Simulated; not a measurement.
**ZrSi2P4 monolayer in a perpendicular field**

Aim: how the ZrSi2P4 monolayer screens a field along its normal, and what the field does to its bands. A positive field points along +c.

Main program and level: unnamed code; plane-wave DFT, PBE-D3(BJ), built-in PAW (set soft_1); PAW set soft_1.

Report form: the programs' logs are mostly left out.

**1. Set-up**

The cell holds 7 atoms: 4 P, 2 Si and 1 Zr. Its edges and angles: a = 3.480 Å, b = 3.480 Å, c = 48.788 Å, α = 90.0°, β = 90.0°, γ = 120.0°. Vacuum lies along c.

**2. Relaxing the slab**

The starting cell is a guess, so the in-plane lattice and the atoms are relaxed first, with the slab cut off from its images along the normal.

input.yaml

```yaml
crystal:
  lattice:
    - [3.48, 0.0, 0.0]
    - [-1.74, 3.0137684052, 0.0]
    - [0.0, 0.0, 48.7875290589]
  atoms:
    - { symbol: P, position: [0.0, 0.0, 0.4089159747] }
    - { symbol: Si, position: [0.3333333333, 0.6666666667, 0.4221250417] }
    - { symbol: P, position: [0.3333333333, 0.6666666667, 0.465373799] }
    - { symbol: Zr, position: [0.0, 0.0, 0.5] }
    - { symbol: P, position: [0.3333333333, 0.6666666667, 0.534626201] }
    - { symbol: Si, position: [0.3333333333, 0.6666666667, 0.5778749583] }
    - { symbol: P, position: [0.0, 0.0, 0.5910840253] }
  periodic: [true, true, false]
kpoints:
  mp_grid: { grid: [12, 12, 1] }
hamiltonian:
  xc: pbe
  dispersion: d3bj
  pseudopotentials: { kind: paw, paw: { folder: soft_1 } }
scf:
  occupations: { method: fermi_dirac, width: 0.05 }
  convergence: { dr2_threshold: 1.0e-09 }
relax:
  f_tol: 0.004
  max_steps: 90
  cell: {}
output:
  write_potential: true
  write_density: true
  volumetric_format: npy
```

Started as:

```console
> dft run input.yaml --threads 2 --pin off --max-ram 3072MiB --backend cpu --events-out ev --progress --plain --runs-dir out
```

The job ended after 94 s (2 threads of Arm Neoverse V2, shared host; peak memory 0.75 GiB; 3.1 min of CPU time).

The steps of the relaxation:

```csv
step,energy less that of the first step (eV),largest force component (eV/Å),volume (Å³)
1,0.0000,3.5319,511.68
2,-1.5542,1.2681,518.67
3,-1.7919,0.2534,527.70
4,-1.8130,0.1339,539.57
5,-1.8145,0.0132,540.84
6,-1.8145,0.0011,540.94
7*,-1.8149,0.0011,540.94
```

Relaxation steps marked * repeat the geometry before them on a plane-wave basis chosen anew for their cell, so energy and pressure can jump there.

The run keeps the 12 symmetry operations that it works with, so distortions that break them were not tested.

```
cell as run  before  after  change
      a (Å)   3.480  3.578  +2.8 %
      b (Å)   3.480  3.578  +2.8 %
```

The atoms that moved most (Å, along periodic axes as changes of fractional coordinates times the final cell, across vacuum about the mean position):

| atom | dx | dy | dz | length |
| --- | --- | --- | --- | --- |
| P7 | 0.000 | 0.000 | 0.334 | 0.334 |
| P1 | 0.000 | 0.000 | -0.334 | 0.334 |
| P5 | 0.000 | 0.000 | -0.122 | 0.122 |
| P3 | 0.000 | 0.000 | 0.122 | 0.122 |

This step gave:

| Item | Value |
| --- | --- |
| energy at zero smearing | -8483.0889 eV |

The lattice constant a goes from 3.480 to 3.578 Å.

**3. Atoms held, field 0**

A sawtooth potential applies the field, turning back in the middle of the vacuum. With the dipole correction the typed value is the field outside the slab. The induced dipole is small, so the SCF threshold is tight.

The cell differs from the one that the last finished run ended in (c 48.788 → 27.555 Å).

input.yaml

```yaml
crystal:
  lattice:
    - [3.5781171241, 0.0, 0.0]
    - [-1.789058562, 3.0987403272, 0.0]
    - [0.0, 0.0, 27.5554591094]
  atoms:
    - { symbol: P, position: [0.0, 0.0, 0.3266140464] }
    - { symbol: Si, position: [0.3333333333, 0.6666666667, 0.3622561863] }
    - { symbol: P, position: [0.3333333333, 0.6666666667, 0.4431231026] }
    - { symbol: Zr, position: [0.0, 0.0, 0.5] }
    - { symbol: P, position: [0.3333333333, 0.6666666667, 0.5568768974] }
    - { symbol: Si, position: [0.3333333333, 0.6666666667, 0.6377438137] }
    - { symbol: P, position: [0.0, 0.0, 0.6733859536] }
kpoints:
  mp_grid: { grid: [18, 18, 1] }
  band_path:
    path: [[0, 0, 0], [0.5, 0, 0], [0.33333333, 0.33333333, 0], [0, 0, 0]]
    npoints: 16
hamiltonian:
  xc: pbe
  dispersion: d3bj
  pseudopotentials: { kind: paw, paw: { folder: soft_1 } }
scf:
  occupations: { method: fermi_dirac, width: 0.02585 }
  convergence: { dr2_threshold: 1.0e-10 }
efield:
  axis: 3
  dipole_correction: true
  ramp_position: 0.97
  ramp_width: 0.06
  amplitude: 0
output:
  dos: { projected: true, e_range: [-6, 5] }
  write_potential: true
  write_density: true
  volumetric_format: npy
  elf: true
```

It took 28 s on 2 threads; peak memory 0.67 GiB.

This step gave:

```yaml
energy_at_zero_smearing: -8483.0934 eV
work_function_upper_face: 5.540 eV
dipole_along_the_normal: 3.95e-6 e·Å
```

Running mean over a fixed 2.7 Å (it still follows the layers) of the planar mean; the ramp of the sawtooth is left out. Electron's electrostatic potential energy less the Fermi level against z:

z (Å), electron's electrostatic potential energy less the Fermi level (eV) and a bar from the least value:
```
        4       5.54 ##############################
        5       5.54 ##############################
        6       5.49 ##############################
        7       4.67 ############################
        8      -0.07 ##################
        9      -5.08 #######
       10      -5.55 ######
       11      -3.55 ##########
       12      -3.59 ##########
       13      -8.22 
       14      -8.42 
       15      -6.34 ####
       16      -3.12 ###########
       17      -4.25 #########
       18      -6.18 #####
       19      -3.17 ###########
       20       2.44 #######################
       21       5.30 #############################
       22       5.53 ##############################
       23       5.54 ##############################
       24       5.54 ##############################
```

The density of states has structure finer than the step of the table below, so its rows give means over 0.2 eV, whole bins alone (the curve runs from -6 to 1.99 eV). Peaks (eV: height): -4.68: 11.8, -4.46: 11.1, -3.90: 8.58, -3.41: 7.54, -1.81: 7.41, -0.90: 10.6, -0.71: 7.64.

The density of states by energy, zero at the Fermi level; means over each step:

```csv
energy (eV),density of states (states/eV a cell)
-5.8,0.379
-5.6,0.366
-5.4,0.362
-5.2,0.508
-5.0,1.27
-4.8,1.75
-4.6,5.30
-4.4,3.92
-4.2,2.26
-4.0,4.79
-3.8,3.79
-3.6,2.35
-3.4,5.49
-3.2,4.45
-3.0,4.43
-2.8,4.15
-2.6,3.76
-2.4,4.16
-2.2,3.66
-2.0,4.99
-1.8,5.75
-1.6,5.31
-1.4,3.45
-1.2,4.36
-1.0,6.95
-0.8,4.84
-0.6,4.86
-0.4,2.66
-0.2,1.71
0.0,0.822
0.2,1.58
0.4,3.00
0.6,2.44
0.8,1.57
1.0,0.641
1.2,0.437
1.4,0.421
1.6,1.46
1.8,1.39
```

Projected DOS per atom over height of the atomic layer and energy from the Fermi level. Layers: P Si P Zr P Si P from below.

Ten even steps from '_' (0.01 states/eV) to '@' (1.71 states/eV), each cell a mean:
```
....______....
______________
______::______
______##______
____..@@..____
____..::..____
____==--==____
::__%%**%%__::
**__##**##__**
++..------..++
##..======..##
==..--::--..==
--::--::--::--
==----::----==
==--++--++--==
::::::..::::::
----==--==----
::--::..::--::
::::::__::::::
....______....
______________
______________
```
Columns: height of the atomic layer (Å) from 9 to 18.6 (not evenly spaced); rows upwards: energy from the Fermi level (eV) from -5.96 to 1.96.

The electronic bands at the labelled points (eV, zero at the Fermi level):

```
  point  band 17  band 18  band 19  band 20  band 21  band 22  band 23  band 24
      Γ    -0.98    -0.91     0.04     0.04     0.70     2.56     2.70     2.90
halfway    -1.48    -1.01    -0.79    -0.53     0.38     1.93     2.01     3.07
      M    -1.46    -1.36    -1.29    -0.12     0.02     1.38     1.41     2.71
halfway    -2.00    -1.59    -1.06    -0.68     0.67     2.48     2.70     3.07
      K    -2.49    -2.36    -1.15    -0.41     1.30     2.25     2.26     2.88
halfway    -1.79    -1.12    -0.81    -0.69     0.45     2.59     3.12     3.18
      Γ    -0.98    -0.91     0.04     0.04     0.70     2.56     2.70     2.90
```

Valence density in the ca plane at fractional y = 0.667, with atoms of Si and P within 0.2 Å of it. It is the smooth field of the valence electrons, not physical close to the nuclei.

Ten even steps from '0' (0.00 e/Å³) to '9' (0.74 e/Å³), each cell a mean:
```
00000000123443210011222343222110012344321000
00000000123443210001122454221100012344321000
00000000123444211112333333333211112444321000
00000000012455432346764323477643234554210000
00000000002354345687896323798786543453100000
00000000001332258993277424772499842233100000
00000000001343257895587324784598742343100000
00000000012455444468985323689864444554210000
00000000012454321224543323345422123454210000
```
Columns run along c (16.0 Å, from fractional 0.18 to 0.76 of the cell), rows up along a (3.6 Å). Atoms in or near the plane, at fractional coordinates: Si at (0.36, 0.33), P at (0.44, 0.33), P at (0.56, 0.33), Si at (0.64, 0.33).

ELF in the ca plane at fractional y = 0.667, with atoms of Si and P within 0.2 Å of it. It is the smooth field of the valence electrons, not physical close to the nuclei.

Ten even steps from '0' (0.00) to '9' (0.91), each cell a mean:
```
00000136777776421123431121134321125677777531
00000146787665410012211222112210014566787641
00000124677787632246752111367642236787766421
00000001245788655678996213799876557887542100
00000000013665468984588424885589864565310000
00000000002334469970037525730079964433200000
00000000012444469971157425751279964444210000
00000000124787567887897314898788755786421000
00000013456788643468884111588864347887654310
```
Columns run along c (16.0 Å, from fractional 0.18 to 0.76 of the cell), rows up along a (3.6 Å). Atoms in or near the plane, at fractional coordinates: Si at (0.36, 0.33), P at (0.44, 0.33), P at (0.56, 0.33), Si at (0.64, 0.33).

Electrostatic potential energy in the ca plane at fractional y = 0.667, with atoms of Si and P within 0.2 Å of it. With pseudopotentials it is smooth inside the atoms' cores, unlike the true potential.

Values in eV, 5 rows by 16 columns, each cell a mean:
```
  6   6   6   6   6   6   4  -2   0   4   4   0 -10   0   4   4
  6   6   6   6   6   6   5   0  -3   1   1  -1  -5  -1   1   1
  6   6   6   6   6   6   5  -2 -27 -14 -26 -21   0 -21 -26 -14
  6   6   6   6   6   6   5  -4 -25 -19 -34 -28   0 -28 -34 -19
  6   6   6   6   6   6   5   0 -12  -3  -7  -6  -2  -6  -7  -3
```
Columns run along c (16.0 Å, from fractional 0.05 to 0.63 of the cell; values clipped at the 3rd and 97th percentile), rows up along a (3.6 Å). Atoms in or near the plane, at fractional coordinates: Si at (0.36, 0.33), P at (0.44, 0.33), P at (0.56, 0.33).

The work function of the upper face is 5.54 eV.

**4. Atoms held, field 0.1 V/Å**

input.yaml, as its differences from that of step 3:

```diff
@@ -28,7 +28,6 @@
   dipole_correction: true
-  ramp_position: 0.97
-  ramp_width: 0.06
-  amplitude: 0
+  ramp_position: 0.9554
+  ramp_width: 0.0893
+  amplitude: 0.1
 output:
-  dos: { projected: true, e_range: [-6, 5] }
   write_potential: true
@@ -36,2 +35 @@
   volumetric_format: npy
-  elf: true
```

Wall time 27 s (2 threads); peak memory 0.64 GiB.

The dipole is 0.0704 e·Å.

**5. Atoms held, field -0.1 V/Å**

input.yaml, as its differences from that of step 4:

```diff
@@ -30,3 +30,3 @@
   ramp_width: 0.0893
-  amplitude: 0.1
+  amplitude: -0.1
 output:
```

Elapsed: 28 s, on 2 threads; peak memory 0.64 GiB; 55 s of CPU time.

The dipole is -0.0704 e·Å.

**6. Response, atoms held**

This step: plane-wave DFT, PBE-D3(BJ), built-in PAW (set soft_1); response to a field along the normal, atoms held; PAW set soft_1.

The dipoles give the slope, and the difference of two potentials shows where the field is screened.

Numbers from this step:

| Quantity | Value |
| --- | --- |
| equivalent conductor thickness p/(ε₀AE) | 11.49 Å |
| distance between the outer atoms | 9.555 Å |

Dipole of the cell against applied field:

```
applied field (V/Å)  dipole of the cell (e·Å)
            -0.1000                   -0.0704
             0.0000                    3.9e-6
             0.1000                    0.0704
```

Local field over the applied field, running mean. From the potentials at -0.1 and 0.1 V/Å; running mean over 2.5 Å. Table of local field over applied field by z:

z (Å), local field over applied field and a bar:
```
      4.5      0.998 ##############################
      5.0      0.995 ##############################
      5.5      0.986 ##############################
      6.0      0.960 #############################
      6.5      0.899 ###########################
      7.0      0.782 #######################
      7.5      0.617 ##################
      8.0      0.440 #############
      8.5      0.266 #######
      9.0      0.134 ###
      9.5      0.079 ##
     10.0      0.070 #
     10.5      0.071 #
     11.0      0.077 ##
     11.5      0.067 #
     12.0      0.039 
     12.5      0.029 
     13.0      0.031 
     13.5      0.024 
     14.0      0.023 
     14.5      0.030 
     15.0      0.030 
     15.5      0.037 
     16.0      0.064 #
     16.5      0.078 ##
     17.0      0.071 #
     17.5      0.070 #
     18.0      0.077 ##
     18.5      0.124 ###
     19.0      0.248 #######
     19.5      0.420 ############
     20.0      0.598 ##################
     20.5      0.765 #######################
     21.0      0.889 ###########################
     21.5      0.956 #############################
     22.0      0.984 ##############################
     22.5      0.995 ##############################
     23.0      0.998 ##############################
```

The induced electron density oscillates, so the rows of the table below give means over windows of 1 Å about each position, cut where the curve ends. Its maxima inside the range that stand out by 2 % of the span (Å: e/Å³ per V/Å): 7.9: 0.00358, 9.3: 9.3e-4, 11.1: 7.4e-4, 12.2: 7.6e-4, 14.4: 0.00106, 15.9: -2.0e-4, 17.4: 0.00151, 18.7: -5.3e-4. Its minima: 8.9: 5.3e-4, 10.2: -0.00151, 11.6: 2.0e-4, 13.2: -0.00106, 15.4: -7.6e-4, 16.5: -7.4e-4, 18.2: -9.3e-4, 19.7: -0.00358.

Electrons, planar mean, per unit field. The induced electron density by z; means over each step:

z (Å), induced electron density (e/Å³ per V/Å) and a bar from the least value:
```
        5    0.00003 ##############
        6    0.00022 ###############
        7    0.00140 #####################
        8    0.00305 ##############################
        9    0.00084 ###################
       10   -0.00080 ##########
       11    0.00041 ################
       12    0.00048 #################
       13   -0.00052 ###########
       14    0.00041 ################
       15   -0.00019 #############
       16   -0.00043 ############
       17    0.00037 ################
       18   -0.00009 ##############
       19   -0.00171 #####
       20   -0.00273 
       21   -0.00066 ###########
       22   -0.00009 ##############
       23   -0.00001 ##############
```

By hand: between -0.1 and 0.1 V/Å the dipole changes by 0.1408 e·Å, a slope of 0.7040 e·Å²/V. A perfect conductor of thickness t has p = ε₀AEt, so t = 180.95 × 0.7040 / 11.088 = 11.49 Å (e/ε₀ = 180.95 V·Å, A in Å²).

The induced dipole is that of a conductor 11.49 Å thick.

**7. Results**

| Quantity | Value |
| --- | --- |
| gap without field | none |
| work function, upper face | 5.54 eV |
| equivalent conductor thickness, atoms held | 11.5 Å |

**Reading.** The induced dipole equals that of a perfect conductor 11.49 Å thick, while the outer atoms lie 9.56 Å apart. There is no gap over 0.03 eV, with or without the field. The main runs have no spin polarisation; a magnetic state could lie lower and would change these results. Spin-orbit coupling is left out. The outer anions sit over the metal atoms, one of several polytypes of such layers and not the lowest for every compound.

[Logs are printed without paths, hosts, clocks, repeated set-up lines and the standing remarks that a program may print on its own settings, such as how far it seeks lower states.]

[Hosts, paths, dates, database ids (printed as entryN), source tags and the programs' standing remarks are cut or masked in the printed files.]

[Maps of the electrostatic potential energy from the program leave out the sawtooth potential of an applied field or a dipole correction, so their vacuum need not be flat; planar profiles and work functions include it.]

[The density of states shown here was stored with 400 of the rows of the run's finer table, so its peaks can read low, often by over a quarter, or be missed, and its means over a window can be off by a tenth or more.]
